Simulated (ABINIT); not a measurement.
# Calculated records

## KSrH3 (Pm-3m): third-order response

Symmetry: Pm-3m, No. 221, cubic system. The conventional cell has a = 4.648 Å, b = 4.648 Å, c = 4.648 Å, α = 90.00°, β = 90.00°, γ = 90.00°. Nearest to K lie 12 H at 3.29 Å. Nearest to Sr lie 6 H at 2.32 Å. H has 2 Sr at 2.32 Å nearest. Farther neighbours are not listed.

```xyz
5
Lattice="4.6481 0.0000 0.0000 0.0000 4.6481 0.0000 0.0000 0.0000 4.6481" Properties=species:S:1:pos:R:3 pbc="T T T"
K     0.0000    0.0000    0.0000
Sr    2.3241    2.3241    2.3241
H     2.3241    2.3241    0.0000
H     2.3241    0.0000    2.3241
H     0.0000    2.3241    2.3241
```

```yaml
method: DFT LDA, scalar-relativistic, plane waves, PseudoDojo norm-conserving pseudopotentials
program: ABINIT 10.8.3
settings_of_one_run: cutoff 32 Ha, 4×4×4 k-mesh, nonlocal form Legendre, fixed occupations, q point (0, 0, 0), field response on, Raman on, tolvrs 1.00e-10
notes: The structure was built from a prototype and need not be the compound’s stable phase. The program’s warnings: input ival=0 not equal disk file ival=11
. These are harmonic frequencies at zero temperature: anharmonic shifts and linewidths and thermal expansion are left out.
space_group_after_relaxation: Pm-3m
volume_per_atom: 20.1 Å³
highest_optical_zone_centre_mode_no_lo_to_term: 1219 cm⁻¹
lowest_optical_zone_centre_mode: -237.8 cm⁻¹
highest_mode_moved_by_the_lo_to_term: 1288 cm⁻¹
mean_high_frequency_dielectric_constant: 3.32
largest_born_charge_in_size_third_of_the_trace: 1.71 e
imaginary_optical_modes_at_the_zone_centre_no_q_mesh_in_this_session: yes
```

No mode is Raman active in this structure. At the LDA level the optical modes of KSrH3 (Pm-3m) at the zone centre (no LO-TO term) run from 238i to 1219 cm⁻¹, so the structure is a saddle point, with 6 modes beyond 10i cm⁻¹ there.

Wall times in the study that this comes from, which may hold more runs than are used here (ABINIT, LDA, KSrH3, 5 atoms, k-mesh 4×4×4), on shared hosts:

| run | cutoff | hardware | runs | wall time |
| --- | --- | --- | --- | --- |
| single point | 32 Ha | 4 MPI ranks of Arm Neoverse V2 | 2 | 4.8 to 12 s each |
| relax cell and atoms | 32 Ha | 4 MPI ranks of Arm Neoverse V2 | 2 | 17 to 90 s each |
| relax cell and atoms | 40 Ha | 4 MPI ranks of Arm Neoverse V2 | 1 | 34 s |
| non-self-consistent bands | 32 Ha | 4 MPI ranks of Arm Neoverse V2 | 1 | 8.3 s |
| zone-centre linear response | 32 Ha | 4 MPI ranks of Arm Neoverse V2 | 1 | 2.5 min |
| zone-centre analysis | 32 Ha | 1 thread of Arm Neoverse V2 | 1 | 1.3 s |

Each time is that of one step. Some steps read the files of earlier runs, which need not all be listed here.

[Host names and launcher messages were left out of these logs when they were recorded.]

[Logs are printed without paths, hosts, clocks, repeated set-up lines and the standing remarks that a program may print on its own settings, such as how far it seeks lower states.]

[Hosts, paths, dates, database ids (printed as entryN), source tags and the programs' standing remarks are cut or masked in the printed files.]
